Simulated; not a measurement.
**SnO2 (model cell, started as CdI2 type): from the cell to its phonons**

Aim: the vibrations of SnO2 (model cell, started as CdI2 type), their spectra, and whether the structure is stable.

Main program and level: unnamed code; DFT PBE, scalar-relativistic, plane waves, PAW.

The structure was built from a prototype and need not be the compound's stable phase.

## 1. Set-up

The structure is trigonal, space group P-3m1 (No. 164). The conventional cell has a = 3.031 Å, b = 3.031 Å, c = 4.909 Å, α = 90.00°, β = 90.00°, γ = 120.00°. Nearest to Sn lie 6 O at 2.14 Å. Nearest to O lie 3 Sn at 2.14 Å. Farther neighbours and most contacts between anions are not listed.

## 2. Coarse relaxation

The start is far from rest, so a relaxation with loose tolerances brings it close first.

Input file input.yaml:

```yaml
crystal:
  lattice:
    - [3.0305, 0.0, 0.0]
    - [-1.51525, 2.62449, 0.0]
    - [0.0, 0.0, 4.90941]
  atoms:
    - { symbol: Sn, position: [0.0, 0.0, 0.0] }
    - { symbol: O, position: [0.333333, 0.666667, 0.25] }
    - { symbol: O, position: [0.666667, 0.333333, 0.75] }
kpoints:
  mp_grid: { grid: [9, 9, 4] }
hamiltonian:
  xc: pbe
scf:
  occupations: { method: gaussian, width: 0.1 }
output:
  forces: true
  stress: true
  eigenvalues: true
relax:
  adjacent_minimum: "off"
  f_tol: 0.05
  max_steps: 80
  cell: { stress_tol: 0.5 }
```

Started as:

```bash
> dft run input.yaml --threads 4 --pin off --max-ram 7168MiB --backend cpu --events-out ev --progress --plain --runs-dir out
```

Numbers of over 12 decimals in the logs are rounded to 6 here.

Log:

```text
[...]
F+E_penalty+E_count = -7158.52258141 eV   max|allowed force component| = 7.327e-3 eV/Å   (the final SCF, on the basis selected at the relaxed cell)
  cell:  # Å, volume = 46.1086 Å³
    - [3.231115, 0, 2.3543390684455207e-17]
    - [-1.615558, 2.798228, -1.1771695342227599e-17]
    - [3.8140292808316336e-17, 0, 5.099719]
  atoms:
    - { symbol: Sn, position: [0, 0, 0] }
    - { symbol: O, position: [0.333333, 0.666667, 0.197777] }
    - { symbol: O, position: [0.666667, 0.333333, 0.802223] }
[key lines of the parts left out:]
SCF converged after 5 iterations
Free energy (F): -7158.522581 eV
Fermi energy:    6.270432 eV
P = ⅓ Tr σ = 0.0832 GPa (0.832 kbar)
```

Run time: 4.6 s. Hardware: 4 threads of Arm Neoverse V2, shared host; peak memory 0.34 GiB; 16 s of CPU time.

Relaxation path:

| step | energy less that of the first step (eV) | largest force component (eV/Å) | pressure (GPa) | volume (Å³) |
| --- | --- | --- | --- | --- |
| 1 | 0.0000 | 1.9649 | 6.15 | 39.05 |
| 2 | -0.5853 | 0.5728 | 0.53 | 42.19 |
| 3 | -0.6204 | 0.0288 | 0.90 | 43.98 |
| 4 | -0.6187 | 0.0361 | -0.54 | 44.48 |
| 5 | -0.6197 | 0.0007 | 0.00 | 44.31 |
| 6* | -0.6683 | 0.0030 | 1.42 | 44.31 |
| 7 | -0.6680 | 0.0064 | 0.28 | 45.37 |
| 8 | -0.6650 | 0.0093 | -0.03 | 46.11 |
| 9* | -0.6758 | 0.0073 | 0.08 | 46.11 |

Relaxation steps marked * repeat the geometry before them on a plane-wave basis chosen anew for their cell, so energy and pressure can jump there.

The run keeps the 12 symmetry operations that it works with, so distortions that break them were not tested.

| conventional cell, symmetrised | before | after | change |
| --- | --- | --- | --- |
| a (Å) | 3.031 | 3.231 | +6.6 % |
| b (Å) | 3.031 | 3.231 | +6.6 % |
| c (Å) | 4.909 | 5.100 | +3.9 % |
| volume (Å³/atom) | 13.02 | 15.37 | +18.1 % |

The atoms that moved most (Å, as changes of fractional coordinates times the final cell):

| atom | dx | dy | dz | length |
| --- | --- | --- | --- | --- |
| O2 | 0.000 | 0.000 | -0.266 | 0.266 |
| O3 | 0.000 | 0.000 | 0.266 | 0.266 |

Final coordinates:

```xyz
3
Lattice="3.2311 0.0000 0.0000 -1.6156 2.7982 0.0000 0.0000 0.0000 5.0997" Properties=species:S:1:pos:R:3 pbc="T T T"
Sn    0.0000    0.0000    0.0000
O     0.0000    1.8655    1.0086
O     1.6156    0.9327    4.0911
```

A gap read on the k-mesh alone can miss the band edges.

This step gave:

- pressure: 0.08316 GPa
- gap on the k-mesh: 2.147 eV
- volume per atom: 15.37 Å³
- direct gap on mesh: 2.353 eV

In this step the volume went from 13.02 to 15.37 Å³/atom.

## 3. Bringing the structure to rest

The cell and atoms are relaxed, since residual forces and stress would shift the frequencies.

Input file input.yaml:

```yaml
crystal:
  lattice:
    - [3.2311151457, 0.0, 0.0]
    - [-1.6155575729, 2.7982277987, 0.0]
    - [0.0, 0.0, 5.0997193032]
  atoms:
    - { symbol: Sn, position: [0.0, 0.0, 0.0] }
    - { symbol: O, position: [0.3333333333, 0.6666666667, 0.1977772437] }
    - { symbol: O, position: [0.6666666667, 0.3333333333, 0.8022227563] }
kpoints:
  mp_grid: { grid: [9, 9, 6] }
hamiltonian:
  xc: pbe
scf:
  occupations: { method: gaussian, width: 0.02 }
output:
  forces: true
  stress: true
  eigenvalues: true
  write_density: true
  write_potential: true
  elf: true
  volumetric_format: npy
relax:
  adjacent_minimum: "off"
  f_tol: 0.005
  max_steps: 80
  cell: { stress_tol: 0.05 }
```

Log:

```text
[...]
Crystal: 3 atoms, lattice volume = 46.109 Å³
Basis set: ecut = 420 eV, 929 PW (Γ), exchange–correlation on 48×48×72 points (8 copies of the dense FFT grid, shifted against one another)
Bands: 17, of which v1, the nominal top of the filled ones, is band 13 counted from 1 (12 counted from 0)
Symmetry: 12 space group operations
[...]
k-points: 62 of 486
[...]
SCF iter   1: F=—  HF=-7158.522833 eV  |F-HF|=—  |Δ(HF+E_count)|=         —  Δρ=1.66e-3  dr2=7.45e-4  ethr=1.77e-3  ⟨swp⟩=6.1  Hψ=5826  notcnv=0
[...]
SCF iter   6: F=-7158.522731 eV  HF=-7158.522731 eV  |F-HF|=7.23e-9  |Δ(HF+E_count)|=   3.17e-7  Δρ=4.78e-6  dr2=4.20e-9  ethr=3.85e-10  ⟨swp⟩=10.8  Hψ=8504  notcnv=0
SCF 1 converged in 6 iterations: F = -7158.522731 eV  dr2 = 4.20e-9
[...]
relax step   1: F+E_penalty+E_count = -7158.52273053 eV  Δ(F+E_penalty+E_count) = +0.000e0 eV  max|allowed force component| = 7.414e-3 eV/Å  Δτ_max = 0.0000 Å  P = +0.086 GPa  Ω = 46.109 Å³  (6 SCF iters, dr2 threshold 1.00e-7 eV, accepted)
Crystal: 3 atoms, lattice volume = 46.462 Å³
[...]
SCF iter   5: F=-7158.522103 eV  HF=-7158.522103 eV  |F-HF|=1.80e-8  |Δ(HF+E_count)|=   2.80e-7  Δρ=9.71e-6  dr2=1.75e-8  ethr=1.15e-9  ⟨swp⟩=10.9  Hψ=8051  notcnv=0
SCF 2 converged in 5 iterations: F = -7158.522103 eV  dr2 = 1.75e-8
relax step   2: F+E_penalty+E_count = -7158.52210267 eV  Δ(F+E_penalty+E_count) = +6.279e-4 eV  max|allowed force component| = 6.049e-3 eV/Å  Δτ_max = 0.0069 Å  P = +0.087 GPa  Ω = 46.462 Å³  energy of the carried Pulay correction = -1.525e-3 eV  (5 SCF iters, dr2 threshold 3.00e-7 eV, accepted)
Crystal: 3 atoms, lattice volume = 47.028 Å³
Basis set: ecut = 420 eV, 941 PW (Γ), exchange–correlation on 48×48×72 points (8 copies of the dense FFT grid, shifted against one another)
[...]
SCF iter   5: F=-7158.519996 eV  HF=-7158.519996 eV  |F-HF|=3.39e-8  |Δ(HF+E_count)|=   5.36e-7  Δρ=1.25e-5  dr2=3.14e-8  ethr=3.40e-10  ⟨swp⟩=11.3  Hψ=8283  notcnv=0
SCF 3 converged in 5 iterations: F = -7158.519996 eV  dr2 = 3.14e-8
relax step   3: F+E_penalty+E_count = -7158.51999599 eV  Δ(F+E_penalty+E_count) = +2.107e-3 eV  max|allowed force component| = 1.055e-2 eV/Å  Δτ_max = 0.0128 Å  P = -0.045 GPa  Ω = 47.028 Å³  energy of the carried Pulay correction = -3.942e-3 eV  (5 SCF iters, dr2 threshold 8.84e-8 eV, accepted)
[... from here on, the SCF cycles and remarks between the steps are left out ...]
relax step   4: F+E_penalty+E_count = -7158.52047486 eV  Δ(F+E_penalty+E_count) = -4.789e-4 eV  max|allowed force component| = 9.652e-4 eV/Å  Δτ_max = 0.0028 Å  P = +0.012 GPa  Ω = 46.922 Å³  energy of the carried Pulay correction = -3.493e-3 eV  (5 SCF iters, dr2 threshold 1.75e-8 eV, accepted)
relax step   5: F+E_penalty+E_count = -7158.52466550 eV  Δ(F+E_penalty+E_count) = -4.191e-3 eV  max|allowed force component| = 1.821e-3 eV/Å  Δτ_max = 0.0000 Å  P = +0.142 GPa  Ω = 46.922 Å³  stress off target by 2.81e-1 GPa  SCF on the basis re-selected at this cell (its energy is not comparable with the rows above)  (6 SCF iters)
relax step   6: F+E_penalty+E_count = -7158.52270796 eV  Δ(F+E_penalty+E_count) = +1.958e-3 eV  max|allowed force component| = 1.458e-2 eV/Å  Δτ_max = 0.0110 Å  P = -0.098 GPa  Ω = 47.510 Å³  energy of the carried Pulay correction = -2.557e-3 eV  (5 SCF iters, dr2 threshold 1.97e-7 eV, accepted)
relax step   7: F+E_penalty+E_count = -7158.52237631 eV  Δ(F+E_penalty+E_count) = +3.317e-4 eV  max|allowed force component| = 1.993e-2 eV/Å  Δτ_max = 0.0043 Å  P = +0.159 GPa  Ω = 47.586 Å³  energy of the carried Pulay correction = -2.892e-3 eV  (5 SCF iters, dr2 threshold 3.73e-8 eV, accepted)
relax step   8: F+E_penalty+E_count = -7158.52232153 eV  Δ(F+E_penalty+E_count) = +5.478e-5 eV  max|allowed force component| = 1.104e-4 eV/Å  Δτ_max = 0.0011 Å  P = -0.001 GPa  Ω = 47.607 Å³  energy of the carried Pulay correction = -2.981e-3 eV  (4 SCF iters, dr2 threshold 7.24e-8 eV, accepted)
relax step   9: F+E_penalty+E_count = -7158.52584275 eV  Δ(F+E_penalty+E_count) = -3.521e-3 eV  max|allowed force component| = 6.871e-4 eV/Å  Δτ_max = 0.0000 Å  P = +0.104 GPa  Ω = 47.607 Å³  stress off target by 2.02e-1 GPa  SCF on the basis re-selected at this cell (its energy is not comparable with the rows above)  (6 SCF iters)
relax step  10: F+E_penalty+E_count = -7158.52428626 eV  Δ(F+E_penalty+E_count) = +1.556e-3 eV  max|allowed force component| = 5.759e-4 eV/Å  Δτ_max = 0.0089 Å  P = +0.043 GPa  Ω = 48.050 Å³  energy of the carried Pulay correction = -1.940e-3 eV  (5 SCF iters, dr2 threshold 1.02e-7 eV, accepted)
relax step  11: F+E_penalty+E_count = -7158.52329809 eV  Δ(F+E_penalty+E_count) = +9.882e-4 eV  max|allowed force component| = 7.308e-4 eV/Å  Δτ_max = 0.0046 Å  P = +0.004 GPa  Ω = 48.280 Å³  energy of the carried Pulay correction = -2.977e-3 eV  (5 SCF iters, dr2 threshold 1.07e-8 eV, accepted)
relax step  12: F+E_penalty+E_count = -7158.52650574 eV  Δ(F+E_penalty+E_count) = -3.208e-3 eV  max|allowed force component| = 2.326e-4 eV/Å  Δτ_max = 0.0000 Å  P = +0.049 GPa  Ω = 48.280 Å³  stress off target by 1.33e-1 GPa  SCF on the basis re-selected at this cell (its energy is not comparable with the rows above)  (6 SCF iters)
relax step  13: F+E_penalty+E_count = -7158.52545633 eV  Δ(F+E_penalty+E_count) = +1.049e-3 eV  max|allowed force component| = 6.159e-4 eV/Å  Δτ_max = 0.0056 Å  P = +0.019 GPa  Ω = 48.566 Å³  energy of the carried Pulay correction = -1.222e-3 eV  (5 SCF iters, dr2 threshold 4.44e-8 eV, accepted)
relax step  14: F+E_penalty+E_count = -7158.52460643 eV  Δ(F+E_penalty+E_count) = +8.499e-4 eV  max|allowed force component| = 3.514e-3 eV/Å  Δτ_max = 0.0037 Å  P = -0.013 GPa  Ω = 48.769 Å³  energy of the carried Pulay correction = -2.119e-3 eV  (5 SCF iters, dr2 threshold 1.12e-8 eV, accepted)
relax step  15: F+E_penalty+E_count = -7158.52679474 eV  Δ(F+E_penalty+E_count) = -2.188e-3 eV  max|allowed force component| = 3.838e-3 eV/Å  Δτ_max = 0.0000 Å  P = -0.000 GPa  Ω = 48.769 Å³  stress off target by 5.85e-2 GPa  SCF on the basis re-selected at this cell (its energy is not comparable with the rows above)  (6 SCF iters)
relax step  16: F+E_penalty+E_count = -7158.52543748 eV  Δ(F+E_penalty+E_count) = +1.357e-3 eV  max|allowed force component| = 2.528e-3 eV/Å  Δτ_max = 0.0070 Å  P = +0.002 GPa  Ω = 49.112 Å³  energy of the carried Pulay correction = -1.455e-3 eV  (6 SCF iters, dr2 threshold 8.57e-9 eV, accepted)
relax step  17: F+E_penalty+E_count = -7158.52700680 eV  Δ(F+E_penalty+E_count) = -1.569e-3 eV  max|allowed force component| = 2.312e-3 eV/Å  Δτ_max = 0.0000 Å  P = +0.009 GPa  Ω = 49.112 Å³  stress off target by 7.23e-2 GPa  SCF on the basis re-selected at this cell (its energy is not comparable with the rows above)  (5 SCF iters)
relax step  18: F+E_penalty+E_count = -7158.52605209 eV  Δ(F+E_penalty+E_count) = +9.547e-4 eV  max|allowed force component| = 1.544e-3 eV/Å  Δτ_max = 0.0044 Å  P = +0.018 GPa  Ω = 49.351 Å³  energy of the carried Pulay correction = -1.003e-3 eV  (5 SCF iters, dr2 threshold 1.31e-8 eV, accepted)
[...]
SCF iter   5: F=-7158.527116 eV  HF=-7158.527116 eV  |F-HF|=2.16e-9  |Δ(HF+E_count)|=   2.97e-8  Δρ=4.87e-7  dr2=2.50e-11  ethr=1.00e-12  ⟨swp⟩=5.2  Hψ=6198  notcnv=0
SCF 19 converged in 5 iterations: F = -7158.527116 eV  dr2 = 2.50e-11
relax step  19: F+E_penalty+E_count = -7158.52711621 eV  Δ(F+E_penalty+E_count) = -1.064e-3 eV  max|allowed force component| = 1.906e-3 eV/Å  Δτ_max = 0.0000 Å  P = +0.024 GPa  Ω = 49.351 Å³  stress off target by 2.80e-2 GPa  SCF on the basis re-selected at this cell (its energy is not comparable with the rows above)  (5 SCF iters)
[...]
SCF converged after 5 iterations
Free energy (F): -7158.527116 eV
[...]
Internal energy: -7158.527116 eV  (E = F + TS)
E sigma→0 (E₀):  -7158.527116 eV
Fermi energy:    5.420581 eV
[...]
--- Forces (eV/Å), atoms counted from 1 ---
  atom   1  Sn    -0.00000000    -0.00000000     0.00000000
  atom   2  O      0.00000000    -0.00000000    -0.00190621
  atom   3  O     -0.00000000     0.00000000     0.00190621
  max |Σ_I F_I| component: 9.25e-18 eV/Å
--- Stress (GPa, compression-positive) ---
        0.021336      -0.000000       0.000000
       -0.000000       0.021336       0.000000
        0.000000       0.000000       0.027952
  P = ⅓ Tr σ = 0.0235 GPa (0.235 kbar)
--- Band table (eV; the first three rows and the last of 62) ---
  k-point 0: bands = [... 9 lower, 3.1011, 3.5284, 3.5284, 3.9500, 6.5653, 10.1646, 14.3514, 15.5828]
  k-point 1: bands = [... 9 lower, 3.0997, 3.5309, 3.5309, 3.8137, 6.7372, 10.1114, 14.3777, 15.5792]
  k-point 2: bands = [... 9 lower, 3.0959, 3.5351, 3.5351, 3.5658, 7.0657, 9.9891, 14.4424, 15.5715]
  k-point 61: bands = [... 9 lower, 0.7315, 1.6933, 4.1735, 4.1735, 10.4909, 13.7352, 14.5781, 14.5781]
--- Relaxed structure (13 steps of the walk, 13 accepted, 6 SCFs on fresh bases) ---
[...]
cell:  # Å, volume = 49.3506 Å³
    - [3.227764, 2.8837632055907432e-11, 0]
    - [-1.613882, 2.795325, 0]
    - [0, 0, 5.469635]
  atoms:
    - { symbol: Sn, position: [0, 0, 0] }
    - { symbol: O, position: [0.333333, 0.666667, 0.184983] }
    - { symbol: O, position: [0.666667, 0.333333, 0.815017] }
```

Wall time 14 s (4 threads); peak memory 0.38 GiB.

The steps of the relaxation:

| step | energy less that of the first step (eV) | largest force component (eV/Å) | pressure (GPa) | volume (Å³) |
| --- | --- | --- | --- | --- |
| 1 | 0.0000 | 0.0074 | 0.09 | 46.11 |
| 2 | 0.0006 | 0.0060 | 0.09 | 46.46 |
| 3 | 0.0027 | 0.0106 | -0.04 | 47.03 |
| 4 | 0.0023 | 0.0010 | 0.01 | 46.92 |
| 5* | -0.0019 | 0.0018 | 0.14 | 46.92 |
| 6 | 0.0000 | 0.0146 | -0.10 | 47.51 |
| 7 | 0.0004 | 0.0199 | 0.16 | 47.59 |
| 8 | 0.0004 | 0.0001 | 0.00 | 47.61 |
| 9* | -0.0031 | 0.0007 | 0.10 | 47.61 |
| 10 | -0.0016 | 0.0006 | 0.04 | 48.05 |
| 11 | -0.0006 | 0.0007 | 0.00 | 48.28 |
| 12* | -0.0038 | 0.0002 | 0.05 | 48.28 |
| 13 | -0.0027 | 0.0006 | 0.02 | 48.57 |
| 14 | -0.0019 | 0.0035 | -0.01 | 48.77 |
| 15* | -0.0041 | 0.0038 | 0.00 | 48.77 |
| 16 | -0.0027 | 0.0025 | 0.00 | 49.11 |
| 17* | -0.0043 | 0.0023 | 0.01 | 49.11 |
| 18 | -0.0033 | 0.0015 | 0.02 | 49.35 |
| 19* | -0.0044 | 0.0019 | 0.02 | 49.35 |

Relaxation steps marked * repeat the geometry before them on a plane-wave basis chosen anew for their cell, so energy and pressure can jump there.

Forces are held to the 12 operations that the run works with; a distortion that breaks them can't arise in this run.

| conventional cell, symmetrised | before | after | change |
| --- | --- | --- | --- |
| a (Å) | 3.231 | 3.228 | -0.1 % |
| b (Å) | 3.231 | 3.228 | -0.1 % |
| c (Å) | 5.100 | 5.470 | +7.3 % |
| volume (Å³/atom) | 15.37 | 16.45 | +7.0 % |

The atoms that moved most (Å, as changes of fractional coordinates times the final cell):

| atom | dx | dy | dz | length |
| --- | --- | --- | --- | --- |
| O2 | 0.000 | 0.000 | -0.070 | 0.070 |
| O3 | 0.000 | 0.000 | 0.070 | 0.070 |

Final coordinates:

```
Sn O
1.0
     3.22776    0.00000    0.00000
    -1.61388    2.79533    0.00000
     0.00000    0.00000    5.46963
Sn O
1 2
Direct
  0.00000 0.00000 0.00000
  0.33333 0.66667 0.18498
  0.66667 0.33333 0.81502
```

Numbers from this step:

| Item | Value |
| --- | --- |
| pressure | 0.02354 GPa |
| gap on the k-mesh | 2.290 eV |
| volume per atom | 16.45 Å³ |
| direct gap on mesh | 2.615 eV |

Valence density in the ac plane at fractional y = 0.000, with atoms of Sn within 0.2 Å of it. It is the smooth field of the valence electrons, not physical close to the nuclei.

Ten steps, logarithmic in the rise over the least value, from '_' (0 e/Å³) to '@' (17 e/Å³):
```
@@@@%%**==--::........::--==**%%@@
%%%%##++--::::::::::::::::--++##%%
****++==--::::::::::::::::--==++**
====----::::::::::::::::::::----==
::::::::..::::::::::::::....::::::
..............::::::::............
________........::::........______
____________............__________
________________....______________
__________________________________
__________________________________
__________________________________
__________________________________
__________________________________
__________________________________
__________________________________
__________________________________
__________________________________
________________....______________
____________............__________
________........::::........______
..............::::::::............
::::::::....::::::::::::::..::::::
====----::::::::::::::::::::----==
****++==--::::::::::::::::--==++**
%%%%##++--::::::::::::::::--++##%%
@@@@%%**==--::........::--==**%%@@
@@@@%%**==--::........::--==**%%@@
```
Columns run along a (3.2 Å), rows up along c (5.5 Å). Atoms in or near the plane, at fractional coordinates: Sn at (0.00, 0.00).

Electrostatic potential energy in the ac plane at fractional y = 0.000, with atoms of Sn within 0.2 Å of it. With pseudopotentials it is smooth inside the atoms' cores, unlike the true potential.

Values in eV, 23 rows by 14 columns, each cell a mean:
```
 26  25  10 -10 -10   1   5   6   5  -1 -11  -8  14  25
 17  11  -5 -12  -6   3   6   6   5   1  -8 -12  -2  13
 -7  -9 -12  -9  -1   5   6   7   6   4  -2 -10 -12  -9
-11 -10  -6  -1   4   7   7   8   7   5   3  -2  -7 -11
 -1   0   3   5   7   8   8   9   8   7   7   5   2   0
  6   6   7   8   9  10  10  10  10  10   9   8   7   6
  8   9   9  10  11  11  11  11  11  11  11  10   9   9
 10  10  11  11  11  12  12  12  12  12  11  11  11  10
 11  11  11  12  12  12  12  12  12  12  12  12  11  11
 12  12  12  12  12  12  13  13  13  12  12  12  12  12
 12  12  12  12  12  13  13  13  13  12  12  12  12  12
 12  12  12  12  12  13  13  13  13  12  12  12  12  12
 12  12  12  12  12  12  13  13  13  12  12  12  12  12
 11  11  12  12  12  12  12  12  12  12  12  12  11  11
 10  10  11  11  12  12  12  12  12  12  12  11  11  10
  9   9  10  10  11  11  11  11  11  11  11  10   9   9
  6   7   7   8  10  10  10  10  10  10   9   8   7   6
  1   2   4   6   8   8   9   9   9   9   7   6   4   2
-10  -8  -4   1   5   6   8   8   7   7   4   0  -5  -9
 -9 -11 -12  -8   0   5   6   7   6   4  -1  -9 -12 -11
 13   7  -7 -12  -5   3   6   6   6   2  -7 -12  -5   9
 26  23   8 -10  -9   1   5   6   5  -1 -11  -9  12  25
 26  26  14  -8 -11   0   5   6   4  -2 -12  -5  18  26
```
Columns run along a (3.2 Å; values clipped at the 3rd and 97th percentile), rows up along c (5.5 Å). Atoms in or near the plane, at fractional coordinates: Sn at (0.00, 0.00).

ELF in the ac plane at fractional y = 0.000, with atoms of Sn within 0.2 Å of it. It is the smooth field of the valence electrons, not physical close to the nuclei.

Values, 23 rows by 14 columns, each cell a mean:
```
0.00 0.01 0.08 0.19 0.20 0.16 0.16 0.16 0.16 0.17 0.20 0.17 0.06 0.01
0.05 0.08 0.16 0.21 0.19 0.23 0.28 0.29 0.27 0.22 0.20 0.20 0.14 0.07
0.18 0.20 0.22 0.20 0.22 0.34 0.43 0.45 0.42 0.31 0.21 0.20 0.22 0.20
0.23 0.22 0.19 0.18 0.28 0.44 0.53 0.56 0.53 0.41 0.25 0.18 0.20 0.23
0.15 0.15 0.14 0.19 0.32 0.48 0.57 0.59 0.56 0.45 0.29 0.18 0.14 0.15
0.09 0.10 0.11 0.16 0.29 0.45 0.54 0.56 0.53 0.42 0.26 0.15 0.10 0.09
0.05 0.05 0.07 0.11 0.23 0.37 0.46 0.49 0.45 0.34 0.20 0.11 0.06 0.05
0.02 0.02 0.04 0.07 0.15 0.26 0.34 0.36 0.33 0.23 0.13 0.06 0.03 0.02
0.01 0.01 0.02 0.03 0.07 0.13 0.18 0.20 0.17 0.12 0.06 0.03 0.02 0.01
0.00 0.00 0.01 0.01 0.02 0.03 0.04 0.04 0.04 0.03 0.02 0.01 0.00 0.00
0.00 0.00 0.00 0.00 0.00 0.01 0.01 0.01 0.01 0.00 0.00 0.00 0.00 0.00
0.00 0.00 0.00 0.00 0.00 0.00 0.00 0.01 0.00 0.00 0.00 0.00 0.00 0.00
0.00 0.00 0.00 0.01 0.01 0.02 0.03 0.03 0.03 0.02 0.01 0.01 0.00 0.00
0.01 0.01 0.01 0.03 0.06 0.10 0.14 0.15 0.13 0.09 0.05 0.02 0.01 0.01
0.02 0.02 0.03 0.06 0.13 0.24 0.32 0.34 0.31 0.21 0.12 0.06 0.03 0.02
0.04 0.05 0.06 0.11 0.21 0.35 0.44 0.47 0.43 0.33 0.19 0.10 0.06 0.05
0.08 0.09 0.10 0.15 0.28 0.44 0.53 0.55 0.52 0.41 0.26 0.14 0.10 0.09
0.14 0.13 0.14 0.18 0.32 0.48 0.57 0.59 0.56 0.45 0.29 0.17 0.13 0.13
0.23 0.21 0.18 0.18 0.29 0.46 0.55 0.57 0.54 0.43 0.27 0.18 0.18 0.22
0.21 0.22 0.22 0.20 0.23 0.36 0.45 0.47 0.44 0.33 0.21 0.20 0.22 0.22
0.07 0.10 0.17 0.21 0.19 0.24 0.30 0.31 0.30 0.23 0.20 0.21 0.16 0.09
0.01 0.02 0.09 0.19 0.20 0.17 0.17 0.17 0.18 0.17 0.20 0.18 0.07 0.02
0.00 0.00 0.05 0.18 0.20 0.14 0.12 0.11 0.12 0.15 0.21 0.15 0.04 0.00
```
Columns run along a (3.2 Å), rows up along c (5.5 Å). Atoms in or near the plane, at fractional coordinates: Sn at (0.00, 0.00).

In this step the volume went from 15.37 to 16.45 Å³/atom.

[end of part 1 of 3]

[Logs are printed without paths, hosts, clocks, repeated set-up lines and the standing remarks that a program may print on its own settings, such as how far it seeks lower states.]

[Hosts, paths, dates, database ids (printed as entryN), source tags and the programs' standing remarks are cut or masked in the printed files.]
